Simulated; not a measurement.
# One crystal, many levels of theory: WS2/WSe2 (heterobilayer), part 2 of 2

Wanted: a ladder of band gaps for WS2/WSe2 (heterobilayer), from density functionals to G0W0.

Density functionals, hybrids and G0W0, plane waves, PAW. Known limits of the many-body steps: finite bands, screening cutoff and k mesh; no spin-orbit coupling in G0W0.

So far. Step 4 (HSE06 on the 9×9×1 mesh): Over mesh and listed points the gap is 1.451 eV, direct, at k = (0.333, 0.333, 0.000). HSE06 against PBE: 1.451 − 1.027 = +0.424 eV. Mesh, set of files and cutoff are the same, but the valence top lies at another k point, so this need not be the shift of one pair of states. The program's warnings for this run: metallic iterate.

In doubt: masses and optical values from hybrid runs of this build are listed as unsure, which bears on the screening that GW takes from such a start.

## 6. G0W0@HSE06, 9×9×1 mesh, 341 empty bands, screening to 54 eV

This step: G0W0 on HSE06, plane waves, PAW.

File input.yaml:

```yaml
crystal:
  lattice:
    - [3.2190022178, 0.0, 0.0]
    - [-1.6095011089, 2.7877376955, 0.0]
    - [0.0, 0.0, 42.2]
  atoms:
    - { symbol: W, position: [0.3333333333, 0.6666666667, 0.4245745955] }
    - { symbol: S, position: [0.6666666667, 0.3333333333, 0.4613509029] }
    - { symbol: S, position: [0.6666666667, 0.3333333333, 0.3877223768] }
    - { symbol: W, position: [0.6666666667, 0.3333333333, 0.5717748791] }
    - { symbol: Se, position: [0.0, 0.0, 0.6122776232] }
    - { symbol: Se, position: [0.0, 0.0, 0.5313146296] }
  periodic: [true, true, false]
kpoints:
  mp_grid: { grid: [9, 9, 1] }
hamiltonian:
  xc: hse06
  pseudopotentials: { kind: paw, paw: { folder: "./paw" } }
scf:
  occupations: { method: fixed }
gw:
  n_empty_bands: 341
  ecut_chi: 54
  qp_bands: [v2, c2]
  qp_kpoints: band_edges
  screening: { model: contour_deformation }
```

On the command line:

```bash
$ dft run input.yaml --threads 3 --pin off --max-ram 92160MiB --backend cuda --events-out ev --progress --plain --runs-dir out --devices 1 --max-vram 13GiB
```

Numbers of over 12 decimals in the logs are rounded to 6 here.

The log of the run:

```text
GPUs: using 1 of 1 available (devices: 1).
[...]
GPU FFT provider: cuFFT
GPU libraries: cuBLAS 13.8.2, cuFFT 12.4.0, cuSOLVER 12.3.4
Crystal: 6 atoms, lattice volume = 378.692 Å³
Basis set: ecut = 420 eV, 7521 PW (Γ)
Bands: 44, of which v1, the nominal top of the filled ones, is band 36 counted from 1 (35 counted from 0)
Symmetry: 6 space group operations
[...]
k-points: 12 of 81 (time reversal used)
[...]
1    37     -2.7958   -13.1785    -3.4647   -17.1715  0.7693    -2.2621    -2.2674  root
     1    38     -2.6828   -13.5094    -3.7341   -17.8022  0.7758    -2.1186    -2.1241  root
[...]
11    35     -6.1061   -18.7053     0.5715   -18.3784  0.7749    -5.8622    -5.8616  root
    11    36     -5.4520   -18.2369     0.6554   -17.8037  0.7760    -5.2304    -5.2298  root
    11    37     -4.0011   -15.6300    -3.0771   -19.3325  0.7747    -3.3700    -3.3756  root
    11    38     -2.9629   -15.5643    -3.3871   -19.5129  0.7716    -2.3965    -2.4013  root
[key lines of the parts left out:]
Free energy (F): -33524.024098 eV
Fermi energy:    -5.451969 eV
```

It took 2.3 min on 1 × NVIDIA H100 80GB HBM3 (shared by 6 runs) with 3 threads of AMD EPYC 7R13 (Zen 3), shared host; peak memory 3.2 GiB; 3 min of CPU time.

Numbers from this step:

- bands summed: 377
- plane waves in the screening matrix: 297
- G0W0 gap over the corrected points: 1.806 eV
- k of the valence top: 0, 0, 0
- k of the conduction bottom: 0.3333, 0.3333, 0
- starting gap on the mesh: 1.451 eV
- Z at the valence top: 0.7771
- Z at the conduction bottom: 0.7747
- least direct G0W0 gap over the corrected points: 1.854 eV

Over 6 of 12 irreducible mesh points the G0W0 gap is 1.806 eV, from k = Γ to k = (0.333, 0.333, 0.000). The HSE06 gap of this run on the mesh is 1.451 eV. Other states bound it: the two that bound the G0W0 gap lie 1.455 eV apart in HSE06, so state for state the correction is 1.806 − 1.455 = +0.351 eV, while gap against gap it is 1.806 − 1.451 = +0.355 eV. G0W0@HSE06 against G0W0@PBE with 770 bands: 1.806 − 1.669 = +0.137 eV. The runs also differ in empty bands (734 and 341) and screening cutoff (eV) (90.0 and 54), so how much of this comes from the start alone is not known. The program's warnings for this run: metallic iterate.

## 7. The ladder

Each gap is the least one over the points named; times are wall times on shared hosts, not benchmarks. A G0W0 time includes the run's own self-consistent start. Runs with listed points see these and the mesh alone, so an edge that moves elsewhere is missed. Rows marked * are further runs, not shown as steps, whose inputs differ from the G0W0 step on the same start in the columns given; solver thresholds can differ too.

| level | mesh | files, cutoff | bands summed, screening | points | gap (eV) | valence top | conduction bottom | least direct gap (eV) | time |
| --- | --- | --- | --- | --- | --- | --- | --- | --- | --- |
| PBE | 9×9×1 | soft_1 PAW, 420 eV | - | mesh and path | 1.027 | Γ | (0.333, 0.333, 0.000) | 1.044 | 21 s |
| PBE+SOC | 9×9×1 | soft_1 PAW, 420 eV | - | mesh and listed points | 0.799 | (0.333, 0.333, 0.000) | (0.333, 0.333, 0.000) | 0.799 | 24 s |
| HSE06 | 9×9×1 | soft_1 PAW, 420 eV | - | mesh and listed points | 1.451 | (0.333, 0.333, 0.000) | (0.333, 0.333, 0.000) | 1.451 | 52 s |
| G0W0@PBE* | 9×9×1 | soft_1 PAW, 420 eV | 340, 50 eV | 9 of 12 irreducible mesh points | 1.649 | Γ | (0.333, 0.333, 0.000) | 1.725 | 70 s |
| G0W0@PBE | 9×9×1 | soft_1 PAW, 420 eV | 770, 90 eV | 9 of 12 irreducible mesh points | 1.669 | Γ | (0.333, 0.333, 0.000) | 1.709 | 3.1 min |
| G0W0@HSE06 | 9×9×1 | soft_1 PAW, 420 eV | 377, 54 eV | 6 of 12 irreducible mesh points | 1.806 | Γ | (0.333, 0.333, 0.000) | 1.854 | 2.3 min |

## 8. Summary of results

```yaml
pbe_over_mesh_and_path: 1.027 eV
pbe_soc_over_mesh_and_listed_points: 0.799 eV
hse06_over_mesh_and_listed_points: 1.451 eV
g0w0_pbe_770_bands_9x9x1_over_9_of_12_irreducible_mesh_points: 1.669 eV
g0w0_hse06_over_6_of_12_irreducible_mesh_points: 1.806 eV
known_limits: finite bands, screening cutoff and k mesh; no spin-orbit coupling in G0W0
```

What this shows: The rows run from 0.799 eV (PBE+SOC) to 1.806 eV (G0W0@HSE06). They differ in bands and screening cutoff of G0W0 and the points over which the gap was sought as well as in level, so only pairs that share these are like for like. G0W0@PBE (770 bands, 9×9×1) moves the gap of its own start on the mesh by 1.669 − 1.027 = +0.642 eV, between the same two levels. Both edges that PBE shows over mesh and path lie at k points where levels were corrected. Levels at other points were not corrected, so a lower G0W0 gap elsewhere in the zone is not ruled out. G0W0@HSE06 moves the gap of its own start on the mesh by 1.806 − 1.451 = +0.355 eV, with other states at the edges (they lie 1.455 eV apart at the start). Both edges that HSE06 shows over mesh and listed points lie at k points where levels were corrected. G0W0 has the valence top at another k point than that. Levels at other points were not corrected, so a lower G0W0 gap elsewhere in the zone is not ruled out. What spin-orbit coupling does to the G0W0 levels was not computed, so no sum with the G0W0 gap is formed. For G0W0@PBE: from 340 bands and 50 eV to 770 bands and 90 eV the gap moves by 1.669 − 1.649 = +0.020 eV; bands and screening cutoff rise together, so their parts are not told apart. Two runs can't test a law of convergence, so the limit is not known. The other G0W0 rows are shown at one basis each (377 bands), so their distance from the limit is not known here. For G0W0@HSE06: the program's warnings for this run: metallic iterate. The G0W0 runs are scalar-relativistic. No pair of G0W0 runs that differ in the mesh alone is shown (9×9×1 is a supercell whose nearest images lie 29 Å apart), so the error from the mesh is not known here. G0W0 is shown with one set of atomic data (soft_1 PAW), so the error from the files is not known here.

[Paths, hosts, dates, memory and timing lines, banners, echoed tables and standing remarks are left out of the program output.]

[Logs are printed without paths, hosts, clocks, repeated set-up lines and the standing remarks that a program may print on its own settings, such as how far it seeks lower states.]

[Runs of the session that timed out or met a known fault of the program may be left out.]

[Cells called generated may have been cut or substituted from an entry of the Crystallography Open Database or the Materials Project.]

[Hosts, paths, dates, database ids (printed as entryN), source tags and the programs' standing remarks are cut or masked in the printed files.]
